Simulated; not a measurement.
# InSe/InSe (GaSe type multilayer): band gap by G0W0 on PBEsol, part 3 of 3

How far does one-shot GW move the PBEsol gap of InSe/InSe (GaSe type multilayer)?

PBEsol, then G0W0 on it, plane waves, PAW. Known limits of the many-body steps: not at the basis limit; coarse mesh for a sheet; no spin-orbit coupling.

So far. Step 3 (Bands along the symmetry lines): The gap is indirect, with the least direct gap 0.10 eV higher. Step 4 (G0W0 on the 6×6×1 mesh): The gap on the mesh goes from 1.23 eV to 2.15 eV, a correction of +0.92 eV. Between the two edge states, bare exchange in place of the xc potential would open the gap by 5.07 eV, and correlation takes back 4.15 eV. The start differs from the 1.18 eV found before because this mesh misses an edge.

### 4. G0W0 on the 6×6×1 mesh (continued)

Level of this step: G0W0 on PBEsol, plane waves, PAW.

The parts of the quasiparticle energy at the two band edges (eV; QP = start + Σx + Σc − Vxc):

| run | edge | start | Σx | Σc | Vxc | Z | QP |
| --- | --- | --- | --- | --- | --- | --- | --- |
| G0W0 | valence top | -5.68 | -16.22 | 1.22 | -14.58 | 0.75 | -6.10 |
| G0W0 | conduction bottom | -4.45 | -10.40 | -2.93 | -13.84 | 0.78 | -3.95 |

The mesh misses an edge: the PBEsol gap is 1.23 eV on it and 1.18 eV over path and its own mesh together. Taking the shift of +0.92 eV as rigid gives 2.11 eV for the zone.

### 5. What spin-orbit coupling does to the gap

Spin-orbit coupling can split or shift the edges; a non-collinear run measures by how much.

This step: DFT, PBEsol with spin-orbit coupling, plane waves, PAW.

Contents of input.yaml:

```yaml
crystal:
  lattice:
    - [3.9535541565, 0.0, 0.0]
    - [-1.9767770782, 3.4238783348, 0.0]
    - [0.0, 0.0, 50.3]
  atoms:
    - { symbol: In, position: [0.3333333333, 0.6666666667, 0.4460873894] }
    - { symbol: In, position: [0.3333333333, 0.6666666667, 0.3913623869] }
    - { symbol: Se, position: [0.6666666667, 0.3333333333, 0.4718284051] }
    - { symbol: Se, position: [0.6666666667, 0.3333333333, 0.3655531428] }
    - { symbol: In, position: [0.6666666667, 0.3333333333, 0.6086376131] }
    - { symbol: In, position: [0.6666666667, 0.3333333333, 0.5539126106] }
    - { symbol: Se, position: [0.3333333333, 0.6666666667, 0.6344468572] }
    - { symbol: Se, position: [0.3333333333, 0.6666666667, 0.5281715949] }
  periodic: [true, true, false]
kpoints:
  mp_grid: { grid: [6, 6, 1] }
  band_path:
    path:
      - [0.0, 0.0, 0.0]
      - [0.5, 0.0, 0.0]
      - [0.3333333333, 0.3333333333, 0.0]
      - [0.0666666667, 0.0666666667, 0.0]
    npoints: 1
hamiltonian:
  xc: pbesol
scf:
  occupations: { method: fermi_dirac, width: 0.02 }
  n_extra_bands: 12
magnetization:
  noncollinear: true
  spin_orbit: true
output:
  eigenvalues: true
  forces: true
  stress: true
```

Run with:

```sh
dft run input.yaml --threads 3 --pin off --max-ram 92160MiB --backend cuda --events-out ev --progress --plain --runs-dir out --devices 1 --max-vram 13GiB
```

Numbers of over 12 decimals in the logs are rounded to 6 here.

Output:

```text
[...]
GPUs: using 1 of 1 available (devices: 1).
[...]
non-collinear run that drives no moment, with spin-orbit: no starting moment large enough to seed its density (crystal.atoms[].spin), no starting occupations that ask for one, no magnetisation constraint and no magnetic field, so the semilocal B_xc is pinned to zero
[...]
GPU FFT provider: cuFFT
GPU libraries: cuBLAS 13.8.2, cuFFT 12.4.0, cuSOLVER 12.3.4
Crystal: 8 atoms, lattice volume = 680.885 Å³
Basis set: ecut = 420 eV, 13465 PW (Γ), exchange–correlation on 54×54×720 points (8 copies of the dense FFT grid, shifted against one another)
Bands: 128, of which v1, the nominal top of the filled ones, is band 116 counted from 1 (115 counted from 0)
Symmetry: 12 space group operations + 12 with time reversal
[...]
k-points: 7 of 36
Projection manifold: j_resolved (fully-relativistic pseudo-atomic orbitals)
[...]
GPU buffer pool allocated for 262440 grid points (all kernels)
[...]
SCF iter   1: F=—  HF=-43811.299320 eV  |F-HF|=—  |Δ(HF+E_count)|=         —  Δρ=1.70e-2  dr2=3.44e0  dr2_m=0.00e0 (ungated)  ethr=2.98e-3  |M|=0.00e0 ∫|m|=0.00e0 μB  |m|>n=0.0e0 m-floor=0.0e0 τ_xc=0.0e0  β_m=0.30  ⟨swp⟩=1.0  Hψ=3183  notcnv=0
[...]
spin=Noncollinear: Resta preconditioning applied to the charge; magnetization (m_x, m_y, m_z) channels mix plain (no charge-response kernel on spin).
[...]
site 3: m = (+0.0000, +0.0000, +0.0000) μB, |m| = 0.0000 μB  (R = 1.08 Å)
  site 4: m = (+0.0000, +0.0000, +0.0000) μB, |m| = 0.0000 μB  (R = 1.08 Å)
  site 5: m = (+0.0000, +0.0000, +0.0000) μB, |m| = 0.0000 μB  (R = 1.08 Å)
  site 6: m = (+0.0000, +0.0000, +0.0000) μB, |m| = 0.0000 μB  (R = 1.08 Å)
  site 7: m = (+0.0000, +0.0000, +0.0000) μB, |m| = 0.0000 μB  (R = 1.08 Å)
Free energy (F): -43810.362971 eV
[...]
Internal energy: -43810.362971 eV  (E = F + TS)
E sigma→0 (E₀):  -43810.362971 eV
Fermi energy:    -5.033168 eV
[...]
--- Forces (eV/Å), atoms counted from 1 ---
  atom   1  In    -0.00000000     0.00000000    -0.03296018
  atom   2  In    -0.00000000     0.00000000    -0.04549792
  atom   3  Se     0.00000000    -0.00000000    -0.01063281
  atom   4  Se     0.00000000    -0.00000000    -0.05829538
  atom   5  In     0.00000000     0.00000000     0.04549792
  atom   6  In     0.00000000    -0.00000000     0.03296018
  atom   7  Se    -0.00000000     0.00000000     0.05829538
  atom   8  Se    -0.00000000     0.00000000     0.01063281
  max |Σ_I F_I| component: 1.62e-17 eV/Å
--- 2D stress c σ (N/m, compression-positive) ---
        2.356327      -0.000000       0.000000
       -0.000000       2.356327       0.000000
        0.000000       0.000000       0.000000
  P = ½ c Tr σ = 2.3563 N/m
--- Band table (eV; the first three rows and the last of 7) ---
  k-point 0: bands = [... 112 lower, -6.1032, -6.1032, -5.6831, -5.6831, -4.4443, -4.4443, -3.6742, -3.6742, ... 8 higher]
  k-point 1: bands = [... 112 lower, -6.1769, -6.1769, -5.6588, -5.6588, -3.3590, -3.3590, -3.0859, -3.0859, ... 8 higher]
  k-point 2: bands = [... 112 lower, -6.4392, -6.4392, -6.3069, -6.3069, -3.7329, -3.7329, -3.4228, -3.4228, ... 8 higher]
  k-point 6: bands = [... 112 lower, -6.9952, -6.9952, -6.9036, -6.9036, -3.7792, -3.7792, -3.3871, -3.3871, ... 8 higher]
[key lines of the parts left out:]
SCF converged after 11 iterations
Magnetization: |M| = 0.0000 μB,  M = (+0.0000, +0.0000, +0.0000) μB
```

It took 15 s on 1 × NVIDIA H100 80GB HBM3 (shared by 6 runs) with 3 threads of AMD EPYC 7R13 (Zen 3), shared host; peak memory 1.4 GiB.

Numbers from this step:

```yaml
gap: 1.164 eV
valence_top_at: k = (0.067, 0.067, 0.000)
conduction_bottom_at: Γ
least_direct_gap: 1.239 eV
cell_height: 50.3 Å
thickness_between_outer_atoms: 13.53 Å
ionisation_potential_top_face: 5.608 eV
electron_affinity_top_face: 4.444 eV
```

The gap stands −0.02 eV against PBEsol.

With spin-orbit coupling the PBEsol gap goes from 1.181 eV to 1.164 eV, a change of −0.017 eV, read at the same corners and edge points and on the mesh. Added to the G0W0 gap, 2.105 eV (2.151 eV on the mesh, less 0.046 eV for edges off it), it gives 2.088 eV.

### 6. Results

- PBEsol gap: 1.18 eV, indirect
- G0W0 gap on the mesh: 2.15 eV, from k = (0.000, 0.167, 0.000) to k = Γ
- G0W0 gap over the zone (rigid shift): 2.11 eV
- with the spin-orbit change: 2.09 eV
- GW settings: 6×6×1 mesh, 905 empty bands, screening to 70 eV
- known limits: not at the basis limit; coarse mesh for a sheet

In words: G0W0 changes the gap by +0.92 eV, from 1.23 eV to 2.15 eV on the mesh: the valence edge shifts by −0.42 eV and the conduction edge by +0.50 eV on the run's own scale; in a sheet such absolute shifts are far from their band limit. Z is 0.75 and 0.78 at the edges, as usual for well-defined quasiparticles. The GW step took 1.7 min, about 11 times the 9.1 s of the PBEsol step. Bands and cutoff are finite, so the gap is not at the basis limit. The miss can reach some tenths of an eV and take either sign; the mesh is an error of its own. The mesh in the plane is coarse for a sheet; gap and any exciton binding can still move on denser ones.

[Paths, hosts, dates, memory and timing lines, banners, echoed tables and standing remarks are left out of the program output.]

[Logs are printed without paths, hosts, clocks, repeated set-up lines and the standing remarks that a program may print on its own settings, such as how far it seeks lower states.]

[Runs of the session that timed out or met a known fault of the program may be left out.]

[Cells called generated may have been cut or substituted from an entry of the Crystallography Open Database or the Materials Project.]

[Hosts, paths, dates, database ids (printed as entryN), source tags and the programs' standing remarks are cut or masked in the printed files.]
